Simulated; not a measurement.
# Ab initio dynamics of molten SrI2 (135 atoms), part 2 of 3

What local order and mobility does SrI2 (135 atoms) show in DFT dynamics?

Kohn-Sham DFT, PBE+D3(BJ), PAW (set soft_2, large core), plane waves.

The cell: 45 Sr and 90 I. Sampling is at Γ alone, for a cell whose shortest periodic width is 19 Å. Spin–orbit coupling is left out.

So far. Step 3 (Melting at 1350 K): Over the second half of 630 fs the temperature averages 1437 K with swings of 79 K r.m.s. From first frame to last Sr has the largest mean square displacement, 2.0 Å² at the end; the farthest move is 2.85 Å. By the end of the lags followed (0.32 ps), the least mobile element has a mean square displacement of 0.71 Å², too little over such short lags to show that the memory of the start is lost. The run spans 0.63 ps, too short for its means to be equilibrium values.

**4. Brought to 900 K**

A Langevin thermostat brings the cell to the temperature of interest.

Contents of input.yaml:

```yaml
crystal:
  lattice:
    - [18.5353, 0.0, 0.0]
    - [0.0, 18.5353, 0.0]
    - [0.0, 0.0, 18.5353]
  atoms:
    - { symbol: Sr, position: [0.46539, 0.12892, 0.5654] }
    - { symbol: Sr, position: [0.03953, 0.25373, 0.51985] }
    - { symbol: Sr, position: [0.53694, 0.89263, 0.00506] }
    - { symbol: Sr, position: [0.27102, 0.33474, 0.6432] }
    - { symbol: Sr, position: [0.63659, 0.10547, 0.74405] }
    - { symbol: Sr, position: [0.37468, 0.59076, 0.74256] }
    - { symbol: Sr, position: [0.8578, 0.66506, 0.76072] }
    - { symbol: Sr, position: [0.98164, 0.4889, 0.06676] }
    - { symbol: Sr, position: [0.65121, 0.86008, 0.69882] }
    - { symbol: Sr, position: [0.35478, 0.21731, 0.35709] }
    - { symbol: Sr, position: [0.41941, 0.31908, 0.87199] }
    - { symbol: Sr, position: [0.91774, 0.52701, 0.33667] }
    - { symbol: Sr, position: [0.38202, 0.07334, 0.84043] }
    - { symbol: Sr, position: [0.48043, 0.92289, 0.47899] }
    - { symbol: Sr, position: [0.72243, 0.57175, 0.5023] }
    - { symbol: Sr, position: [0.89359, 0.99852, 0.38342] }
    - { symbol: Sr, position: [0.63876, 0.89648, 0.20403] }
    - { symbol: Sr, position: [0.68651, 0.66365, 0.12921] }
    - { symbol: Sr, position: [0.96781, 0.88006, 0.77792] }
    - { symbol: Sr, position: [0.78849, 0.27778, 0.40464] }
    - { symbol: Sr, position: [0.23103, 0.07528, 0.44841] }
    - { symbol: Sr, position: [0.33701, 0.71062, 0.51349] }
    - { symbol: Sr, position: [0.06423, 0.8842, 0.49993] }
    - { symbol: Sr, position: [0.06558, 0.7344, 0.04182] }
    - { symbol: Sr, position: [0.88672, 0.15516, 0.70758] }
    - { symbol: Sr, position: [0.189, 0.53001, 0.44284] }
    - { symbol: Sr, position: [0.19602, 0.4443, 0.94469] }
    - { symbol: Sr, position: [0.11476, 0.17306, 0.94473] }
    - { symbol: Sr, position: [0.20286, 0.32918, 0.21568] }
    - { symbol: Sr, position: [0.33843, 0.11027, 0.10639] }
    - { symbol: Sr, position: [0.99916, 0.45101, 0.78975] }
    - { symbol: Sr, position: [0.16742, 0.66851, 0.22866] }
    [... 97 atom lines left out ...]
    - { symbol: I, position: [0.41724, 0.24703, 0.71421] }
    - { symbol: I, position: [0.45276, 0.53349, 0.89508] }
    - { symbol: I, position: [0.31197, 0.42995, 0.77676] }
    - { symbol: I, position: [0.15262, 0.20706, 0.63805] }
    - { symbol: I, position: [0.60501, 0.20769, 0.61574] }
    - { symbol: I, position: [0.9892, 0.88831, 0.02668] }
kpoints:
  mp_grid: { grid: [1, 1, 1] }
hamiltonian:
  xc: pbe
  pseudopotentials: { kind: paw, core: large }
  dispersion: d3bj
scf:
  occupations: { method: fermi_dirac, width: 0.078 }
output:
  forces: true
md:
  timestep: 3
  n_steps: 200
  ensemble: nvt_langevin
  temperature: 900
  initial_velocities: maxwell_boltzmann
  seed: 4370
```

Command:

```bash
$ dft run input.yaml --threads 32 --pin off --max-ram 143360MiB --backend cuda --events-out ev --progress --plain --runs-dir out
```

Numbers of over 12 decimals in the logs are rounded to 6 here.

Output:

```text
[...]
Crystal: 135 atoms, lattice volume = 6367.938 Å³
Basis set: ecut = 420 eV, 124289 PW (Γ), exchange–correlation on 250×250×250 points (8 copies of the dense FFT grid, shifted against one another)
Bands: 675, of which v1, the nominal top of the filled ones, is band 540 counted from 1 (539 counted from 0)
Symmetry: 1 space group operations
k-points: 1
[...]
SCF iter   1: F=—  HF=-624862.212491 eV  |F-HF|=—  |Δ(HF+E_count)|=         —  Δρ=2.90e-2  dr2=1.84e2  ethr=3.10e-3  ⟨swp⟩=14.0  Hψ=4683  notcnv=0
[...]
SCF iter   3: F=—  HF=-624812.603590 eV  |F-HF|=—  |Δ(HF+E_count)|=    8.81e1  Δρ=8.39e-3  dr2=1.71e1  ethr=3.10e-3  ⟨swp⟩=11.0  Hψ=1837  notcnv=0  defer=77
[...]
SCF iter  11: F=-624809.190649 eV  HF=-624809.190649 eV  |F-HF|=3.61e-8  |Δ(HF+E_count)|=   6.94e-7  Δρ=5.98e-7  dr2=5.42e-8  ethr=9.26e-12  ⟨swp⟩=4.0  Hψ=2890  notcnv=0
SCF 1 converged in 11 iterations: F = -624809.190649 eV  dr2 = 5.42e-8
[...]
md step     0: t =     0.00 fs  T =   893.3 K  F+E_penalty+E_count = -624809.19064906 eV  E_kin = 15.588756 eV  (11 SCF iters)
[... from here on, the SCF cycles and remarks between the steps are left out ...]
md step     1: t =     3.00 fs  T =   877.5 K  F+E_penalty+E_count = -624809.23965661 eV  E_kin = 15.311726 eV  (7 SCF iters)
md step     3: t =     9.00 fs  T =   944.6 K  F+E_penalty+E_count = -624809.48113837 eV  E_kin = 16.483640 eV  (7 SCF iters)
md step    18: t =    54.00 fs  T =   983.6 K  F+E_penalty+E_count = -624812.52266246 eV  E_kin = 17.164209 eV  (5 SCF iters)
md step    33: t =    99.00 fs  T =   899.8 K  F+E_penalty+E_count = -624814.47983725 eV  E_kin = 15.700953 eV  (5 SCF iters)
md step    48: t =   144.00 fs  T =   962.1 K  F+E_penalty+E_count = -624815.44861343 eV  E_kin = 16.788196 eV  (5 SCF iters)
md step    63: t =   189.00 fs  T =   851.0 K  F+E_penalty+E_count = -624815.63352098 eV  E_kin = 14.849573 eV  (5 SCF iters)
md step    78: t =   234.00 fs  T =   891.0 K  F+E_penalty+E_count = -624816.80376845 eV  E_kin = 15.548500 eV  (5 SCF iters)
md step    93: t =   279.00 fs  T =   860.0 K  F+E_penalty+E_count = -624816.38075119 eV  E_kin = 15.007038 eV  (6 SCF iters)
md step   108: t =   324.00 fs  T =   811.8 K  F+E_penalty+E_count = -624815.55814084 eV  E_kin = 14.165135 eV  (5 SCF iters)
md step   123: t =   369.00 fs  T =   768.6 K  F+E_penalty+E_count = -624814.90687550 eV  E_kin = 13.411328 eV  (6 SCF iters)
md step   138: t =   414.00 fs  T =   945.7 K  F+E_penalty+E_count = -624816.98612063 eV  E_kin = 16.503015 eV  (5 SCF iters)
md step   153: t =   459.00 fs  T =   953.8 K  F+E_penalty+E_count = -624817.40275307 eV  E_kin = 16.643503 eV  (5 SCF iters)
md step   168: t =   504.00 fs  T =   992.5 K  F+E_penalty+E_count = -624817.88697725 eV  E_kin = 17.319292 eV  (5 SCF iters)
md step   183: t =   549.00 fs  T =   899.9 K  F+E_penalty+E_count = -624817.80072583 eV  E_kin = 15.704098 eV  (5 SCF iters)
md step   192: t =   576.00 fs  T =   910.6 K  F+E_penalty+E_count = -624816.57303132 eV  E_kin = 15.889715 eV  (5 SCF iters)
md step   195: t =   585.00 fs  T =   868.7 K  F+E_penalty+E_count = -624816.20708762 eV  E_kin = 15.159760 eV  (5 SCF iters)
md step   198: t =   594.00 fs  T =   883.3 K  F+E_penalty+E_count = -624816.03725739 eV  E_kin = 15.414410 eV  (5 SCF iters)
md step   199: t =   597.00 fs  T =   879.7 K  F+E_penalty+E_count = -624816.04640861 eV  E_kin = 15.350801 eV  (5 SCF iters)
md step   200: t =   600.00 fs  T =   871.5 K  F+E_penalty+E_count = -624816.08389121 eV  E_kin = 15.207714 eV  (7 SCF iters)
[...]
NSCF: frozen V_eff on 1 k-points
the band table was solved once a step of the walk had ended and its energy, with any forces and stress, was formed, with the checks that follow a solve (3287 applications of the Hamiltonian). They found nothing against the state; the energy, forces and stress were not computed again (output.eigenvalues in the input reference)
SCF converged after 7 iterations
Free energy (F): -624816.083891 eV
[...]
Internal energy: -624816.083822 eV  (E = F + TS)
E sigma→0 (E₀):  -624816.083857 eV
Entropy (-TS):   -0.000069 eV (-0.001 meV/atom)
Fermi energy:    4.290927 eV
[...]
--- Forces (eV/Å), atoms counted from 1 ---
[... 135 lines of forces left out ...]
  max |Σ_I F_I| component: 1.24e-4 eV/Å
--- Band table (eV) ---
[... left out ...]
--- MD trajectory: 200 steps, t = 0.0 → 600.0 fs ---
[...]
```

It took 3 min on 1 × NVIDIA GB200 with 32 threads of Arm Neoverse V2, shared host; peak memory 1.9 GiB.

That memory is the host's.

The trajectory, sampled:

| time (fs) | T (K) | potential (meV/atom) |
| --- | --- | --- |
| 0.0 | 893 | 0.0 |
| 45.0 | 919 | -20.5 |
| 81.0 | 1011 | -34.8 |
| 126.0 | 987 | -44.5 |
| 153.0 | 858 | -45.1 |
| 198.0 | 915 | -49.4 |
| 243.0 | 907 | -57.2 |
| 279.0 | 860 | -53.3 |
| 315.0 | 843 | -48.0 |
| 351.0 | 763 | -44.3 |
| 396.0 | 869 | -50.7 |
| 441.0 | 1004 | -62.4 |
| 477.0 | 982 | -61.1 |
| 522.0 | 1013 | -67.7 |
| 558.0 | 899 | -60.7 |
| 600.0 | 871 | -51.1 |

Mean square displacement from the first frame to the last: Sr 0.89 Å², I 0.63 Å².

The mean square displacement by time lag:

| time lag (fs) | I (Å²) | Sr (Å²) |
| --- | --- | --- |
| 3 | 1.6e-4 | 2.3e-4 |
| 15 | 0.00374 | 0.00560 |
| 27 | 0.0116 | 0.0172 |
| 39 | 0.0230 | 0.0340 |
| 51 | 0.0374 | 0.0546 |
| 63 | 0.0539 | 0.0780 |
| 75 | 0.0721 | 0.103 |
| 87 | 0.0913 | 0.128 |
| 102 | 0.116 | 0.160 |
| 114 | 0.136 | 0.185 |
| 126 | 0.155 | 0.209 |
| 138 | 0.174 | 0.232 |
| 150 | 0.192 | 0.254 |
| 162 | 0.209 | 0.275 |
| 174 | 0.226 | 0.296 |
| 186 | 0.241 | 0.316 |
| 201 | 0.259 | 0.342 |
| 213 | 0.273 | 0.361 |
| 225 | 0.286 | 0.381 |
| 237 | 0.298 | 0.400 |
| 249 | 0.310 | 0.418 |
| 261 | 0.323 | 0.436 |
| 273 | 0.335 | 0.454 |
| 285 | 0.347 | 0.472 |
| 300 | 0.362 | 0.494 |

Over the second half of 600 fs the temperature averages 904 K with swings of 80 K r.m.s. From first frame to last Sr has the largest mean square displacement, 0.89 Å² at the end; the farthest move is 1.84 Å. The run spans 0.60 ps, too short for its means to be equilibrium values.

**5. Liquid at 900 K**

The hot cell is sampled with a Nosé–Hoover thermostat, which disturbs diffusion little, and with stress on.

Contents of input.yaml:

```yaml
crystal:
  lattice:
    - [18.5353, 0.0, 0.0]
    - [0.0, 18.5353, 0.0]
    - [0.0, 0.0, 18.5353]
  atoms:
    - { symbol: Sr, position: [0.5079, 0.11652, 0.50831] }
    - { symbol: Sr, position: [0.02133, 0.25852, 0.50465] }
    - { symbol: Sr, position: [0.54302, 0.89067, 0.99867] }
    - { symbol: Sr, position: [0.28164, 0.3168, 0.68477] }
    - { symbol: Sr, position: [0.60956, 0.11206, 0.73618] }
    - { symbol: Sr, position: [0.3659, 0.56481, 0.71735] }
    - { symbol: Sr, position: [0.89524, 0.68309, 0.79416] }
    - { symbol: Sr, position: [0.99272, 0.50852, 0.08689] }
    - { symbol: Sr, position: [0.66235, 0.86569, 0.68045] }
    - { symbol: Sr, position: [0.34643, 0.2143, 0.35191] }
    - { symbol: Sr, position: [0.44651, 0.30603, 0.87999] }
    - { symbol: Sr, position: [0.90755, 0.56192, 0.35691] }
    - { symbol: Sr, position: [0.3738, 0.05318, 0.80977] }
    - { symbol: Sr, position: [0.40053, 0.93322, 0.50676] }
    - { symbol: Sr, position: [0.65318, 0.51929, 0.49474] }
    - { symbol: Sr, position: [0.85841, 0.04801, 0.4273] }
    - { symbol: Sr, position: [0.61741, 0.90714, 0.19432] }
    - { symbol: Sr, position: [0.71745, 0.68728, 0.17823] }
    - { symbol: Sr, position: [0.97206, 0.90735, 0.86621] }
    - { symbol: Sr, position: [0.84974, 0.30271, 0.32907] }
    - { symbol: Sr, position: [0.21425, 0.08864, 0.49775] }
    - { symbol: Sr, position: [0.30751, 0.70366, 0.52713] }
    - { symbol: Sr, position: [0.07767, 0.87142, 0.48791] }
    - { symbol: Sr, position: [0.09395, 0.71367, 0.03431] }
    - { symbol: Sr, position: [0.87176, 0.13677, 0.75093] }
    - { symbol: Sr, position: [0.17051, 0.49586, 0.49634] }
    - { symbol: Sr, position: [0.21932, 0.4648, 0.92594] }
    - { symbol: Sr, position: [0.13375, 0.19504, 0.9522] }
    - { symbol: Sr, position: [0.21148, 0.35132, 0.24573] }
    - { symbol: Sr, position: [0.3958, 0.07212, 0.11003] }
    - { symbol: Sr, position: [0.99106, 0.43539, 0.76722] }
    - { symbol: Sr, position: [0.20364, 0.66379, 0.23944] }
    [... 97 atom lines left out ...]
    - { symbol: I, position: [0.42618, 0.24031, 0.7157] }
    - { symbol: I, position: [0.48133, 0.56833, 0.83709] }
    - { symbol: I, position: [0.34052, 0.43913, 0.81883] }
    - { symbol: I, position: [0.13964, 0.20498, 0.6076] }
    - { symbol: I, position: [0.63472, 0.20801, 0.59724] }
    - { symbol: I, position: [0.98053, 0.88398, 0.04823] }
kpoints:
  mp_grid: { grid: [1, 1, 1] }
hamiltonian:
  xc: pbe
  pseudopotentials: { kind: paw, core: large }
  dispersion: d3bj
scf:
  occupations: { method: fermi_dirac, width: 0.078 }
output:
  forces: true
  stress: true
md:
  timestep: 3
  n_steps: 1020
  ensemble: nvt_nose_hoover
  temperature: 900
  initial_velocities: maxwell_boltzmann
  seed: 4760
```

Output:

```text
[...]
Warning: output.stress: scf.convergence.dr2_threshold = 1e-7 eV (the SCF's general default) is looser than the 1.08e-8 eV advised for a printed stress (1e-10 eV for each atom of the cell: 135, of which 108 are counted). What an SCF threshold leaves in a stress goes as its square root, and in the free energy as the threshold itself, and one threshold admits the most on a small cell: [...]
[...]
Crystal: 135 atoms, lattice volume = 6367.938 Å³
Basis set: ecut = 420 eV, 124289 PW (Γ), exchange–correlation on 250×250×250 points (8 copies of the dense FFT grid, shifted against one another)
Bands: 675, of which v1, the nominal top of the filled ones, is band 540 counted from 1 (539 counted from 0)
Symmetry: 1 space group operations
k-points: 1
[...]
SCF iter   1: F=—  HF=-624866.356128 eV  |F-HF|=—  |Δ(HF+E_count)|=         —  Δρ=2.82e-2  dr2=1.65e2  ethr=3.10e-3  ⟨swp⟩=14.0  Hψ=4707  notcnv=0
[...]
SCF iter   2: F=—  HF=-624823.738873 eV  |F-HF|=—  |Δ(HF+E_count)|=    4.26e1  Δρ=1.15e-2  dr2=2.59e1  ethr=3.10e-3  ⟨swp⟩=7.0  Hψ=2390  notcnv=0  defer=3
[...]
SCF iter  10: F=-624816.084541 eV  HF=-624816.084541 eV  |F-HF|=7.35e-8  |Δ(HF+E_count)|=   1.06e-6  Δρ=6.90e-7  dr2=8.21e-8  ethr=9.26e-12  ⟨swp⟩=6.0  Hψ=2426  notcnv=0
SCF 1 converged in 10 iterations: F = -624816.084541 eV  dr2 = 8.21e-8
[...]
md step     0: t =     0.00 fs  T =   900.0 K  F+E_penalty+E_count = -624816.08454100 eV  E_kin = 15.588756 eV  conserved = -624800.49578513 eV  P_inst = 0.2913 GPa  (10 SCF iters)
[... from here on, the SCF cycles and remarks between the steps are left out ...]
md step    88: t =   264.00 fs  T =   882.0 K  F+E_penalty+E_count = -624819.90443727 eV  E_kin = 15.277615 eV  conserved = -624800.49784628 eV  P_inst = -0.0038 GPa  (2 SCF iters)
md step   198: t =   594.00 fs  T =   805.1 K  F+E_penalty+E_count = -624821.68613623 eV  E_kin = 13.944719 eV  conserved = -624800.49837669 eV  P_inst = -0.1520 GPa  (3 SCF iters)
md step   308: t =   924.00 fs  T =   873.0 K  F+E_penalty+E_count = -624820.24077754 eV  E_kin = 15.120786 eV  conserved = -624800.49721443 eV  P_inst = 0.2464 GPa  (2 SCF iters)
md step   418: t =  1254.00 fs  T =  1053.5 K  F+E_penalty+E_count = -624820.03462412 eV  E_kin = 18.246773 eV  conserved = -624800.49792846 eV  P_inst = -0.0761 GPa  (3 SCF iters)
md step   528: t =  1584.00 fs  T =   783.1 K  F+E_penalty+E_count = -624819.92246008 eV  E_kin = 13.563259 eV  conserved = -624800.49770179 eV  P_inst = 0.0327 GPa  (2 SCF iters)
md step   638: t =  1914.00 fs  T =   807.9 K  F+E_penalty+E_count = -624819.91851206 eV  E_kin = 13.993065 eV  conserved = -624800.49677341 eV  P_inst = -0.0521 GPa  (2 SCF iters)
md step   748: t =  2244.00 fs  T =   927.8 K  F+E_penalty+E_count = -624820.92025033 eV  E_kin = 16.069610 eV  conserved = -624800.49759296 eV  P_inst = 0.0443 GPa  (2 SCF iters)
md step   858: t =  2574.00 fs  T =   990.8 K  F+E_penalty+E_count = -624823.11548288 eV  E_kin = 17.160857 eV  conserved = -624800.49799308 eV  P_inst = -0.3487 GPa  (2 SCF iters)
md step   968: t =  2904.00 fs  T =   958.2 K  F+E_penalty+E_count = -624820.84582102 eV  E_kin = 16.597235 eV  conserved = -624800.49577735 eV  P_inst = 0.0823 GPa  (2 SCF iters)
md step  1012: t =  3036.00 fs  T =   886.9 K  F+E_penalty+E_count = -624820.40658986 eV  E_kin = 15.362480 eV  conserved = -624800.49699270 eV  P_inst = -0.0759 GPa  (3 SCF iters)
md step  1019: t =  3057.00 fs  T =   885.3 K  F+E_penalty+E_count = -624820.54937708 eV  E_kin = 15.334149 eV  conserved = -624800.49680183 eV  P_inst = -0.1570 GPa  (3 SCF iters)
md step  1020: t =  3060.00 fs  T =   888.8 K  F+E_penalty+E_count = -624820.62937789 eV  E_kin = 15.394148 eV  conserved = -624800.49685938 eV  P_inst = -0.1710 GPa  (6 SCF iters)
[...]
SCF converged after 6 iterations
Free energy (F): -624820.629378 eV
[...]
Internal energy: -624820.629372 eV  (E = F + TS)
E sigma→0 (E₀):  -624820.629375 eV
Entropy (-TS):   -0.000006 eV (-0.000 meV/atom)
Fermi energy:    4.402917 eV
[...]
--- Forces (eV/Å), atoms counted from 1 ---
[... 135 lines of forces left out ...]
  max |Σ_I F_I| component: 2.15e-4 eV/Å
--- Stress (GPa, compression-positive) ---
       -0.488913      -0.033333      -0.256911
       -0.033333      -0.448299       0.032934
       -0.256911       0.032934      -0.356135
  P = ⅓ Tr σ = -0.4311 GPa (-4.311 kbar)
--- Band table (eV) ---
[... left out ...]
--- MD trajectory: 1020 steps, t = 0.0 → 3060.0 fs ---
[...]
conserved energy: peak-to-peak 3.728e-3 eV (2.761e-5 eV/atom) over 3060.0 fs
```

The job ended after 15 min (1 × NVIDIA GB200 with 32 threads; peak memory 1.8 GiB).

That memory is the host's.

The program notes that the SCF threshold is loose for the stress.

Rows from the run:

| time (fs) | T (K) | potential (meV/atom) | conserved (meV/atom) |
| --- | --- | --- | --- |
| 0.0 | 900 | 0.0 | 0.00 |
| 198.0 | 940 | -21.6 | -0.01 |
| 396.0 | 923 | -36.5 | -0.01 |
| 627.0 | 754 | -37.4 | -0.02 |
| 825.0 | 901 | -34.2 | 0.00 |
| 1023.0 | 834 | -24.6 | -0.01 |
| 1221.0 | 1070 | -29.8 | -0.01 |
| 1419.0 | 886 | -27.2 | -0.01 |
| 1620.0 | 748 | -22.9 | -0.01 |
| 1815.0 | 1047 | -45.8 | -0.02 |
| 2046.0 | 942 | -39.4 | -0.02 |
| 2244.0 | 928 | -35.8 | -0.01 |
| 2442.0 | 854 | -35.1 | -0.01 |
| 2673.0 | 765 | -37.5 | -0.01 |
| 2871.0 | 987 | -44.2 | -0.02 |
| 3060.0 | 889 | -33.7 | -0.01 |

Mean square displacement from the first frame to the last: Sr 5.1 Å², I 5.4 Å².

Table of mean square displacement by time lag:

| time lag (fs) | I (Å²) | Sr (Å²) |
| --- | --- | --- |
| 3 | 1.6e-4 | 2.3e-4 |
| 66 | 0.0729 | 0.0981 |
| 129 | 0.240 | 0.280 |
| 192 | 0.434 | 0.434 |
| 321 | 0.783 | 0.701 |
| 384 | 0.923 | 0.844 |
| 447 | 1.05 | 0.971 |
| 510 | 1.16 | 1.08 |
| 573 | 1.27 | 1.17 |
| 639 | 1.37 | 1.26 |
| 702 | 1.45 | 1.34 |
| 828 | 1.62 | 1.50 |
| 891 | 1.70 | 1.57 |
| 957 | 1.79 | 1.65 |
| 1020 | 1.87 | 1.74 |
| 1083 | 1.96 | 1.82 |
| 1146 | 2.05 | 1.90 |
| 1209 | 2.13 | 1.98 |
| 1338 | 2.31 | 2.14 |
| 1401 | 2.39 | 2.20 |
| 1464 | 2.46 | 2.25 |
| 1530 | 2.55 | 2.31 |

The vibrational density of states has structure finer than the step of the table below, so its rows give means over 50 cm⁻¹, whole bins alone (the curve runs from 0 to 1497 cm⁻¹). Peaks (cm⁻¹: height): I 40.8: 8.61; Sr 34.0: 2.53, 108.9: 2.68.

From 817 steps of 3.0 fs, resolution about 14 cm-1. The vibrational density of states by wavenumber; means over each step; values in 1e-3 per cm⁻¹:

| wavenumber (cm⁻¹) | I | Sr |
| --- | --- | --- |
| 50 | 7.14 | 2.02 |
| 100 | 3.07 | 2.42 |
| 150 | 0.670 | 1.25 |
| 200 | 0.0952 | 0.166 |
| 250 | 0.0219 | 0.0350 |
| 300 | 0.00671 | 0.00898 |
| 350 | 0.00144 | 0.00170 |
| 400 | 4.3e-4 | 6.0e-4 |
| 450 | 1.3e-4 | 1.9e-4 |

Over the second half of 3060 fs the temperature averages 902 K with swings of 68 K r.m.s. The conserved energy stays within 0.028 meV/atom, peak to peak. From first frame to last I has the largest mean square displacement, 5.4 Å² at the end; the farthest move is 5.69 Å. By the end of the lags followed (1.53 ps), the least mobile element has a mean square displacement of 2.3 Å². The slope of the later half of the mean square displacement gives diffusion coefficients of about 2.2e-5 cm²/s (I); over so short a run these are rough. The vibrational density of states (I) has its highest peak at 40.8 cm⁻¹. The run spans 3.06 ps, short against slow rearrangements.

[end of part 2 of 3]

[Logs are printed without paths, hosts, clocks, repeated set-up lines and the standing remarks that a program may print on its own settings, such as how far it seeks lower states.]

[Hosts, paths, dates, database ids (printed as entryN), source tags and the programs' standing remarks are cut or masked in the printed files.]
